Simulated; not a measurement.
Computed results, one entry a study.

## ZnBr2 (model cell, started as fluorite): the cell at rest

The structure is cubic, space group Fm-3m (No. 225). Conventional cell: a = 6.759 Å, b = 6.759 Å, c = 6.759 Å, α = 90.00°, β = 90.00°, γ = 90.00°. Zn has 8 Br at 2.93 Å nearest. Nearest to Br lie 4 Zn at 2.93 Å. Farther neighbours and most contacts between anions are not listed.

```
method                                       : DFT PBE, scalar-relativistic, plane waves, PAW
program                                      : unnamed code
settings of one run                          : cutoff 420 eV, 12×12×12 k-mesh, Methfessel-Paxton occupations, smearing width 0.15 eV
cost                                         : 4 runs, 11 s in all on 4 threads of Arm Neoverse V2, shared host (the runs of this entry)
notes                                        : The structure was built from a prototype and need not be the compound’s stable phase. The starting cell was built on a prototype and not taken from a measurement, so the phase need not exist.
space group after relaxation (within 0.01 Å) : Fm-3m
lattice constant a                           : 6.759 Å
lattice constant b                           : 6.759 Å
lattice constant c                           : 6.759 Å
volume per atom                              : 25.7 Å³
```

The forces vanish by symmetry and the pressure is 0.002 GPa, within the tolerances set. The cell now holds 25.73 Å³/atom. The relaxation keeps the symmetry of its start, so it says nothing on stability against lower symmetry.

[Logs are printed without paths, hosts, clocks, repeated set-up lines and the standing remarks that a program may print on its own settings, such as how far it seeks lower states.]

[Hosts, paths, dates, database ids (printed as entryN), source tags and the programs' standing remarks are cut or masked in the printed files.]
